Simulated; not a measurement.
## Scatterers in a linear Na chain

Aim: how strongly do single defects scatter electrons in this chain?

Method: DFT PBEsol, plane waves, PAW; relaxation of a chain's period, in the first sound run; inputs show where later runs differ.

## Step 1: The starting structure

The cell holds 1 atom: 1 Na. Cell: a = 7.500 Å, b = 7.500 Å, c = 3.088 Å, α = 90.0°, β = 90.0°, γ = 90.0°. Vacuum lies along a and b. The structure's axis is c.

## Step 2: The relaxed wire

Band widths follow the bond lengths, so the chain is relaxed first. The atoms and the third cell vector are free; the box across stays fixed as vacuum. Moments are seeded so that a magnetic state can form if it lies lower. A Fermi-Dirac smearing is set since the result may be a metal. The pressure printed is a third of the stress's trace over the whole box, vacuum included; only the stress along the axis is relaxed.

input.yaml reads:

```yaml
crystal:
  lattice:
    - [7.5, 0.0, 0.0]
    - [0.0, 7.5, 0.0]
    - [0.0, 0.0, 3.0876]
  atoms:
    - { symbol: Na, position: [0.5, 0.5, 0.0], spin: 0.5 }
magnetization:
  spin_polarized: true
kpoints:
  mp_grid: { grid: [1, 1, 26] }
scf:
  occupations: { method: fermi_dirac, width: 0.05 }
hamiltonian:
  xc: pbesol
relax:
  cell: { fix: [a, b, alpha, beta, gamma] }
  max_steps: 60
```

Launch:

```console
dft run input.yaml --threads 4 --pin off --max-ram 8192MiB --backend cpu --events-out ev --progress --plain --runs-dir out
```

Numbers of over 12 decimals in the logs are rounded to 6 here.

The log of the run:

```text
Engine: dft, x86_64-unknown-linux-gnu
Pseudopotentials: kind: paw
Pseudopotential: Na, paw, valence charge 9, recommended cutoff 420 eV (normal), Na.paw
Functional definition: PBEsol
  exchange = pbesol_x
  correlation = pbesol_c
Crystal: 1 atoms, lattice volume = 173.678 Å³
Basis set: ecut = 420 eV, 3395 PW (Γ), exchange–correlation on 108×108×48 points (8 copies of the dense FFT grid, shifted against one another)
Bands: 9, of which v1, the nominal top of the filled ones, is band 5 counted from 1 (4 counted from 0)
Symmetry: 16 space group operations
Space group: P4/mmm (ITA 123), of the structure as read, at distance tolerance 5.6e-5 Å
Magnetic group: BNS 123.339 (UNI 999), of the structure as read, at distance tolerance 5.6e-5 Å
k-points: 14 of 26
Non-local potential: Na, projectors of the file, l = 0: 3, l = 1: 2, l = 2: 1
PAW form: soft (Blöchl's): semilocal exchange-correlation on the pseudo side does not see the compensation charge
PAW frozen core: Na, regenerated for the run's functional, and the local potential with it (the file was generated under x = pbe(κ = 0.804, μ = 0.219515), c = pbe(β = 0.066725))
PAW one-centre angular grid: Na, 110 points (default); XC on 64 Gauss nodes
Initial density: superposition of atomic densities (neutral atoms: chi_scale 0, normalization atom)
Starting moments: Σ|m| = 0.5 μB on 1 of 1 site
Initial wavefunctions: pseudopotential atomic-orbital guess
Functional: x = pbesol(κ = 0.804, μ = 0.123457), c = pbesol(β = 0.046)
iter 1 solved again at ethr=1.15e-4 eV; its pass at ethr=3.10e-3 eV (dr2=1.03e-2 eV) is discarded
SCF iter   1: F=—  HF=-1475.214005 eV  |F-HF|=—  |Δ(HF+E_count)|=         —  Δρ=1.72e-2 (↑1.72e-2 ↓1.54e-2)  dr2=1.09e-2  dr2_m=4.23e-1  M=0.016 μB ∫|m|=0.032 μB  β_m=0.30  ethr=1.15e-4  ⟨swp⟩=1.1  Hψ=2028  notcnv=0
preconditioner: auto → none  [insulator: Δε(μ)=0.201 eV  Ē_g=4.095 eV  σ=0.050 eV  W_gap=0.76  n_scr=8 (ndim 8)  ℏωp=2.8 eV  f_vac=0.529  D(μ)=0.37/eV (n_scr^D=0)  ε∞_Penn≈1.5]
SCF iter   2: F=—  HF=-1475.262787 eV  |F-HF|=—  |Δ(HF+E_count)|=   4.88e-2  Δρ=1.20e-2 (↑1.20e-2 ↓1.12e-2)  dr2=4.71e-3  dr2_m=2.14e-1  M=0.011 μB ∫|m|=0.024 μB  β_m=0.30  ethr=1.15e-4  ⟨swp⟩=2.1  Hψ=392  notcnv=0
SCF iter   3: F=—  HF=-1475.289548 eV  |F-HF|=—  |Δ(HF+E_count)|=   2.68e-2  Δρ=8.44e-3 (↑8.09e-3 ↓8.44e-3)  dr2=3.62e-4  dr2_m=1.09e-1  M=0.008 μB ∫|m|=0.017 μB  β_m=0.30  ethr=5.23e-5  ⟨swp⟩=2.0  Hψ=443  notcnv=0
SCF iter   4: F=—  HF=-1475.301944 eV  |F-HF|=—  |Δ(HF+E_count)|=   1.24e-2  Δρ=5.90e-3 (↑5.86e-3 ↓5.90e-3)  dr2=1.08e-5  dr2_m=5.51e-2  M=0.006 μB ∫|m|=0.013 μB  β_m=0.30  ethr=4.02e-6  ⟨swp⟩=2.0  Hψ=400  notcnv=0
SCF iter   5: F=—  HF=-1475.308101 eV  |F-HF|=—  |Δ(HF+E_count)|=   6.16e-3  Δρ=4.19e-3 (↑4.19e-3 ↓4.19e-3)  dr2=4.52e-6  dr2_m=2.80e-2  M=0.004 μB ∫|m|=0.010 μB  β_m=0.30  ethr=1.20e-7  ⟨swp⟩=2.0  Hψ=381  notcnv=0
SCF iter   6: F=—  HF=-1475.311220 eV  |F-HF|=—  |Δ(HF+E_count)|=   3.12e-3  Δρ=2.99e-3 (↑2.99e-3 ↓2.99e-3)  dr2=1.29e-7  dr2_m=1.42e-2  M=0.003 μB ∫|m|=0.007 μB  β_m=0.30  ethr=5.03e-8  ⟨swp⟩=2.0  Hψ=381  notcnv=0
Mixer restart at iter 6: flushing history
spin-set hold released at iteration 6 (site moments contracting): the magnetisation degrees of freedom join the quasi-Newton model from the next iteration; the mixer history was flushed
SCF iter   7: F=—  HF=-1475.312796 eV  |F-HF|=—  |Δ(HF+E_count)|=   1.58e-3  Δρ=2.13e-3 (↑2.13e-3 ↓2.13e-3)  dr2=7.36e-8  dr2_m=7.25e-3  M=0.002 μB ∫|m|=0.005 μB  β_m=0.65  ethr=1.44e-9  ⟨swp⟩=3.0  Hψ=498  notcnv=0
SCF iter   8: F=—  HF=-1475.314431 eV  |F-HF|=—  |Δ(HF+E_count)|=   1.63e-3  Δρ=2.41e-5 (↑2.41e-5 ↓2.36e-5)  dr2=4.74e-9  dr2_m=9.04e-7  M=0.000 μB ∫|m|=0.000 μB  β_m=0.82  ethr=8.17e-10  ⟨swp⟩=3.0  Hψ=509  notcnv=0
SCF iter   9: F=—  HF=-1475.314432 eV  |F-HF|=—  |Δ(HF+E_count)|=   1.29e-6  Δρ=6.13e-6 (↑5.60e-6 ↓6.13e-6)  dr2=9.97e-10  dr2_m=5.45e-8  M=0.000 μB ∫|m|=0.000 μB  β_m=0.91  ethr=5.27e-11  ⟨swp⟩=3.8  Hψ=670  notcnv=0
SCF iter  10: F=—  HF=-1475.314432 eV  |F-HF|=—  |Δ(HF+E_count)|=   1.65e-7  Δρ=7.91e-7 (↑7.91e-7 ↓7.32e-7)  dr2=1.46e-9  dr2_m=2.02e-10  M=0.000 μB ∫|m|=0.000 μB  β_m=0.77  ethr=1.11e-11  ⟨swp⟩=3.5  Hψ=632  notcnv=0
SCF iter  11: F=—  HF=-1475.314432 eV  |F-HF|=—  |Δ(HF+E_count)|=  5.66e-11  Δρ=2.64e-7 (↑2.62e-7 ↓2.64e-7)  dr2=8.58e-12  dr2_m=1.07e-10  M=0.000 μB ∫|m|=0.000 μB  β_m=0.89  ethr=1.11e-11  ⟨swp⟩=3.0  Hψ=607  notcnv=0
SCF iter  12: F=-1475.314432 eV  HF=-1475.314432 eV  |F-HF|=5.91e-12  |Δ(HF+E_count)|=   1.38e-9  Δρ=2.27e-8 (↑1.98e-8 ↓2.27e-8)  dr2=8.36e-14  dr2_m=7.17e-13  M=0.000 μB ∫|m|=0.000 μB  ethr=1.00e-12  ⟨swp⟩=2.5  Hψ=505  notcnv=0
WARN: the starting moments were not kept: the SCF closed with an absolute magnetisation of 1.2e-6 μB, where they sum to 0.5 μB in size (1 site). That is at most 0.1 of that sum. Measured as dr2_m measures the in/out step, that magnetisation stands 1.2e-13 eV from none, at or under the dr2_threshold of 1.0e-7 eV: it is no larger than a step whose dr2_m would equal this threshold. The system may hold no moment; this SC [...]
SCF 1 converged in 12 iterations: F = -1475.314432 eV  dr2 = 8.36e-14
  greatest PAW one-centre occupation: 0.999 electrons in one spin orbital (limit 2), on the Na atom at site 0 (counted from 0), in its partial waves of l = 0
relax step   1: F+E_penalty+E_count = -1475.31443215 eV  Δ(F+E_penalty+E_count) = +0.000e0 eV  max|allowed force component| = 0.000e0 eV/Å  Δτ_max = 0.0000 Å  P = -0.083 GPa  Ω = 173.678 Å³  fix = [a, b, alpha, beta, gamma]  reactions: a -0.407, b -0.407 GPa  (12 SCF iters, dr2 threshold 1.00e-7 eV, accepted)
Crystal: 1 atoms, lattice volume = 175.312 Å³
Basis set: ecut = 420 eV, 3435 PW (Γ), exchange–correlation on 108×108×48 points (8 copies of the dense FFT grid, shifted against one another)
Initial density: handed on by an earlier stage of this run
Starting moments: Σ|m| = 0.5 μB on 1 of 1 site; this step starts from the density that it was given
Initial wavefunctions: those handed on with the density
iter 1 solved again at ethr=9.92e-8 eV; its pass at ethr=3.10e-3 eV (dr2=8.93e-6 eV) is discarded
SCF iter   1: F=—  HF=-1475.319808 eV  |F-HF|=—  |Δ(HF+E_count)|=         —  Δρ=1.52e-4 (↑1.52e-4 ↓1.33e-4)  dr2=6.68e-6  dr2_m=3.20e-5  M=-0.000 μB ∫|m|=0.000 μB  β_m=0.30  ethr=9.92e-8  ⟨swp⟩=3.2  Hψ=2288  notcnv=0
preconditioner: auto → none  [insulator: Δε(μ)=0.297 eV  Ē_g=4.042 eV  σ=0.050 eV  W_gap=0.90  n_scr=8 (ndim 8)  ℏωp=2.8 eV  f_vac=0.543  D(μ)=0.28/eV (n_scr^D=0)  ε∞_Penn≈1.5]
[...]
preconditioner: auto → none  [insulator: Δε(μ)=0.255 eV  Ē_g=3.828 eV  σ=0.050 eV  W_gap=0.86  n_scr=8 (ndim 8)  ℏωp=2.7 eV  f_vac=0.529  D(μ)=0.42/eV (n_scr^D=0)  ε∞_Penn≈1.5]
SCF iter   2: F=—  HF=-1475.334088 eV  |F-HF|=—  |Δ(HF+E_count)|=   1.91e-3  Δρ=7.69e-5 (↑7.69e-5 ↓7.69e-5)  dr2=1.49e-5  dr2_m=5.68e-13  M=-0.000 μB ∫|m|=0.000 μB  β_m=0.54  ethr=3.68e-7  ⟨swp⟩=2.1  Hψ=364  notcnv=0
SCF iter   3: F=—  HF=-1475.339604 eV  |F-HF|=—  |Δ(HF+E_count)|=   5.52e-3  Δρ=2.26e-5 (↑2.26e-5 ↓2.26e-5)  dr2=9.43e-6  dr2_m=1.06e-13  M=-0.000 μB ∫|m|=0.000 μB  β_m=0.47  ethr=1.65e-7  ⟨swp⟩=2.7  Hψ=410  notcnv=0
SCF iter   4: F=—  HF=-1475.339892 eV  |F-HF|=—  |Δ(HF+E_count)|=   2.88e-4  Δρ=1.89e-5 (↑1.89e-5 ↓1.89e-5)  dr2=6.73e-6  dr2_m=9.34e-14  M=-0.000 μB ∫|m|=0.000 μB  β_m=0.49  ethr=1.05e-7  ⟨swp⟩=1.6  Hψ=270  notcnv=0
SCF iter   5: F=—  HF=-1475.339727 eV  |F-HF|=—  |Δ(HF+E_count)|=   1.65e-4  Δρ=1.71e-5 (↑1.71e-5 ↓1.71e-5)  dr2=9.97e-7  dr2_m=2.35e-13  M=-0.000 μB ∫|m|=0.000 μB  β_m=0.59  ethr=7.48e-8  ⟨swp⟩=1.6  Hψ=268  notcnv=0
SCF iter   6: F=—  HF=-1475.340652 eV  |F-HF|=—  |Δ(HF+E_count)|=   9.25e-4  Δρ=5.53e-6 (↑5.53e-6 ↓5.52e-6)  dr2=9.28e-7  dr2_m=1.43e-13  M=-0.000 μB ∫|m|=0.000 μB  β_m=0.56  ethr=1.11e-8  ⟨swp⟩=3.2  Hψ=434  notcnv=0
SCF iter   7: F=—  HF=-1475.340721 eV  |F-HF|=—  |Δ(HF+E_count)|=   6.91e-5  Δρ=1.75e-6 (↑1.75e-6 ↓1.75e-6)  dr2=1.07e-7  dr2_m=5.71e-14  M=-0.000 μB ∫|m|=0.000 μB  β_m=0.78  ethr=1.03e-8  ⟨swp⟩=1.9  Hψ=276  notcnv=0
SCF iter   8: F=—  HF=-1475.340725 eV  |F-HF|=—  |Δ(HF+E_count)|=   4.21e-6  Δρ=7.55e-7 (↑7.55e-7 ↓7.55e-7)  dr2=3.00e-8  dr2_m=6.41e-16  M=-0.000 μB ∫|m|=0.000 μB  β_m=0.89  ethr=1.19e-9  ⟨swp⟩=1.9  Hψ=276  notcnv=0
SCF iter   9: F=—  HF=-1475.340726 eV  |F-HF|=—  |Δ(HF+E_count)|=   6.03e-7  Δρ=4.55e-7 (↑4.54e-7 ↓4.55e-7)  dr2=1.73e-8  dr2_m=8.97e-15  M=-0.000 μB ∫|m|=0.000 μB  β_m=0.95  ethr=3.34e-10  ⟨swp⟩=1.9  Hψ=276  notcnv=0
SCF iter  10: F=—  HF=-1475.340726 eV  |F-HF|=—  |Δ(HF+E_count)|=   6.79e-8  Δρ=3.21e-7 (↑3.21e-7 ↓3.21e-7)  dr2=8.09e-9  dr2_m=1.06e-15  M=-0.000 μB ∫|m|=0.000 μB  β_m=0.97  ethr=1.93e-10  ⟨swp⟩=1.6  Hψ=270  notcnv=0
SCF iter  11: F=—  HF=-1475.340726 eV  |F-HF|=—  |Δ(HF+E_count)|=   1.01e-7  Δρ=3.64e-8 (↑3.64e-8 ↓3.62e-8)  dr2=5.60e-11  dr2_m=5.62e-16  M=-0.000 μB ∫|m|=0.000 μB  β_m=0.98  ethr=8.99e-11  ⟨swp⟩=1.9  Hψ=276  notcnv=0
SCF iter  12: F=—  HF=-1475.340715 eV  |F-HF|=—  |Δ(HF+E_count)|=   1.07e-5  Δρ=6.13e-7 (↑6.12e-7 ↓6.13e-7)  dr2=7.44e-9  dr2_m=2.66e-17  M=-0.000 μB ∫|m|=0.000 μB  β_m=0.98  ethr=1.00e-12  ⟨swp⟩=4.3  Hψ=582  notcnv=0
SCF iter  13: F=—  HF=-1475.340715 eV  |F-HF|=—  |Δ(HF+E_count)|=  5.17e-10  Δρ=6.15e-7 (↑6.15e-7 ↓6.15e-7)  dr2=7.72e-9  dr2_m=3.31e-17  M=-0.000 μB ∫|m|=0.000 μB  β_m=0.83  ethr=1.00e-12  ⟨swp⟩=1.5  Hψ=266  notcnv=0
SCF iter  14: F=—  HF=-1475.340715 eV  |F-HF|=—  |Δ(HF+E_count)|=   4.97e-9  Δρ=6.01e-7 (↑6.01e-7 ↓6.01e-7)  dr2=6.99e-9  dr2_m=2.52e-17  M=-0.000 μB ∫|m|=0.000 μB  β_m=0.61  ethr=1.00e-12  ⟨swp⟩=1.6  Hψ=270  notcnv=0
SCF iter  15: F=—  HF=-1475.340715 eV  |F-HF|=—  |Δ(HF+E_count)|=   1.85e-8  Δρ=6.35e-7 (↑6.35e-7 ↓6.35e-7)  dr2=8.00e-9  dr2_m=4.14e-17  M=-0.000 μB ∫|m|=0.000 μB  β_m=0.37  ethr=1.00e-12  ⟨swp⟩=1.6  Hψ=270  notcnv=0
SCF iter  16: F=—  HF=-1475.340715 eV  |F-HF|=—  |Δ(HF+E_count)|=   8.90e-8  Δρ=4.52e-7 (↑4.52e-7 ↓4.52e-7)  dr2=3.95e-9  dr2_m=3.32e-17  M=0.000 μB ∫|m|=0.000 μB  β_m=0.30  ethr=1.00e-12  ⟨swp⟩=2.6  Hψ=348  notcnv=0
SCF iter  17: F=—  HF=-1475.340715 eV  |F-HF|=—  |Δ(HF+E_count)|=   7.84e-8  Δρ=1.06e-7 (↑1.06e-7 ↓1.06e-7)  dr2=9.49e-11  dr2_m=4.17e-16  M=0.000 μB ∫|m|=0.000 μB  β_m=0.65  ethr=1.00e-12  ⟨swp⟩=2.6  Hψ=372  notcnv=0
SCF iter  18: F=—  HF=-1475.340715 eV  |F-HF|=—  |Δ(HF+E_count)|=   1.72e-8  Δρ=4.40e-8 (↑4.40e-8 ↓4.40e-8)  dr2=1.74e-11  dr2_m=7.70e-17  M=0.000 μB ∫|m|=0.000 μB  β_m=0.82  ethr=1.00e-12  ⟨swp⟩=1.9  Hψ=276  notcnv=0
SCF iter  19: F=—  HF=-1475.340715 eV  |F-HF|=—  |Δ(HF+E_count)|=   2.62e-9  Δρ=3.50e-8 (↑3.50e-8 ↓3.50e-8)  dr2=2.51e-11  dr2_m=5.57e-19  M=0.000 μB ∫|m|=0.000 μB  β_m=0.80  ethr=1.00e-12  ⟨swp⟩=4.9  Hψ=772  notcnv=0
SCF iter  20: F=-1475.340715 eV  HF=-1475.340715 eV  |F-HF|=8.50e-11  |Δ(HF+E_count)|=  4.69e-10  Δρ=1.44e-8 (↑1.44e-8 ↓1.44e-8)  dr2=4.00e-12  dr2_m=1.66e-19  M=0.000 μB ∫|m|=0.000 μB  ethr=1.00e-12  ⟨swp⟩=2.6  Hψ=780  notcnv=0
the starting moments were not kept: the SCF closed with an absolute magnetisation of 2.9e-10 μB, where they sum to 0.5 μB in size (1 site). That is at most 0.1 of that sum. Measured as dr2_m measures the in/out step, that magnetisation stands 0 eV from none, at or under the dr2_threshold of 1.0e-11 eV: it is no larger than a step whose dr2_m would equal this threshold.
SCF 6 converged in 20 iterations: F = -1475.340715 eV  dr2 = 4.00e-12
relax step   6: F+E_penalty+E_count = -1475.34071535 eV  Δ(F+E_penalty+E_count) = -2.538e-4 eV  max|allowed force component| = 0.000e0 eV/Å  Δτ_max = 0.0000 Å  P = -0.256 GPa  Ω = 189.559 Å³  fix = [a, b, alpha, beta, gamma]  reactions: a -0.390, b -0.390 GPa  stress off target by 1.21e-2 GPa on what of the cell is left free  SCF on the basis re-selected at this cell (its energy is not comparable with the rows above)  (20 SCF iters)
basis re-selected at this cell: Δ(F+E_penalty+E_count) = -2.538e-4 eV, ΔP = +0.004 GPa vs the last step (what re-selecting the basis moved, of the pressure what is left beyond the Pulay correction that the steps carried, after the strain that the cell walked since its last selection, with what the two solves' SCF thresholds leave and, on support functions, any second-order correction that the steps lacked; it is no measure of the basis error at this ecutwfc). This SCF's stress stands 1.21e-2 GPa from its target on what of the cell is left free (relax.cell.stress_tol is 5.00e-2 GPa) and its largest allowed force component is 0.00e0 eV/Å (relax.f_tol is 1.00e-2 eV/Å): [rest of the remark cut]
SCF converged after 20 iterations
Magnetization: 0.0000 μB (4.5000 up, 4.5000 down)
Absolute magnetization: 0.0000 μB (∫|ρ↑−ρ↓|, with the PAW one-centre terms)
Spin contamination: 0.0000 ħ² per cell (⟨S²⟩ above its minimum at these occupations)
Per-site moments (μB) at R_I (Å): [(9.262506191487903e-11, 1.390098)]
Free energy (F): -1475.340715 eV
Harris-Foulkes:  -1475.340715 eV  (|F-HF|=8.50e-11)
Internal energy: -1475.336643 eV  (E = F + TS)
E sigma→0 (E₀):  -1475.338679 eV
Entropy (-TS):   -0.004072 eV (-4.072 meV/atom)
Fermi energy:    -2.222725 eV
--- Per-component energies (eV) ---
  E_band       = -279.220839
  E_kinetic    = 119.308955
  E_local      = -1979.291717  (includes V_loc(G=0)·N_el)
  E_nonlocal   = 115.769567
  E_hartree    = 775.787359
  E_xc         = -36.622579
  E_vxc        = -47.317849  (∫ρ·V_xc dr)
  E_paw        = -253.520851  (= ΣΔE_a)
  E_vpaw       = -39.264437  (= ΣTr[D̂ρ^β])
  E_aug_tail   = -0.000026  (compensation charges beyond the density's cutoff)
  E_ewald      = -216.822046
  E_core_change = 0.054694  (= ΣΔE_core)
  E_smearing   = -0.004072  (= −TS)
  E_closure    = 0.000000  (closes the sum)
  Σ components = -1475.340715   (vs F -1475.340715, Δ=0.00e0)
--- Forces (eV/Å), atoms counted from 1 ---
  atom   1  Na     0.00000000    -0.00000000     0.00000000
  max |Σ_I F_I| component: 6.31e-29 eV/Å
--- Stress (GPa, compression-positive) ---
       -0.390072       0.000000       0.000000
        0.000000      -0.390072       0.000000
        0.000000       0.000000       0.012093
  P = ⅓ Tr σ = -0.2560 GPa (-2.560 kbar)
--- Relaxed structure (5 steps of the walk, 5 accepted, 1 SCFs on fresh bases) ---
  F+E_penalty+E_count = -1475.34071535 eV   max|allowed force component| = 0.000e0 eV/Å   (the final SCF, on the basis selected at the relaxed cell)
  cell:  # Å, volume = 189.5588 Å³
    - [7.5, 0.0, 0.0]
    - [0.0, 7.5, 0.0]
    - [0.0, 0.0, 3.369934]
  atoms:
    - { symbol: Na, position: [0.5, 0.5, 0.0] }
```

The job ended after 2.9 s (4 threads of Intel Xeon Gold 6455B (Sapphire Rapids), shared host; peak memory 0.46 GiB).

Relaxation path:

| step | energy less that of the first step (eV) | largest force component (eV/Å) | pressure (GPa) | volume (Å³) |
| --- | --- | --- | --- | --- |
| 1 | 0.0000 | 0.0000 | -0.08 | 173.68 |
| 2 | -0.0054 | 0.0000 | -0.11 | 175.31 |
| 3 | -0.0228 | 0.0000 | -0.20 | 183.78 |
| 4 | -0.0259 | 0.0000 | -0.25 | 188.57 |
| 5 | -0.0260 | 0.0000 | -0.26 | 189.56 |
| 6* | -0.0263 | 0.0000 | -0.26 | 189.56 |

Relaxation steps marked * repeat the geometry before them on a plane-wave basis chosen anew for their cell, so energy and pressure can jump there.

| cell as run | before | after | change |
| --- | --- | --- | --- |
| c (Å) | 3.088 | 3.370 | +9.1 % |

The relaxed structure:

```xyz
1
Lattice="7.5000 0.0000 0.0000 0.0000 7.5000 0.0000 0.0000 0.0000 3.3699" Properties=species:S:1:pos:R:3
Na    3.7500    3.7500    0.0000
```

Numbers from this step:

```yaml
energy_at_zero_smearing: -1475.3387 eV
cell_length_along_the_wire: 3.370 Å
```

The cell's length comes to 3.370 Å with no moment.

[end of part 1 of 5]

[Logs are printed without paths, hosts, clocks, repeated set-up lines and the standing remarks that a program may print on its own settings, such as how far it seeks lower states.]

[Hosts, paths, dates, database ids (printed as entryN), source tags and the programs' standing remarks are cut or masked in the printed files.]
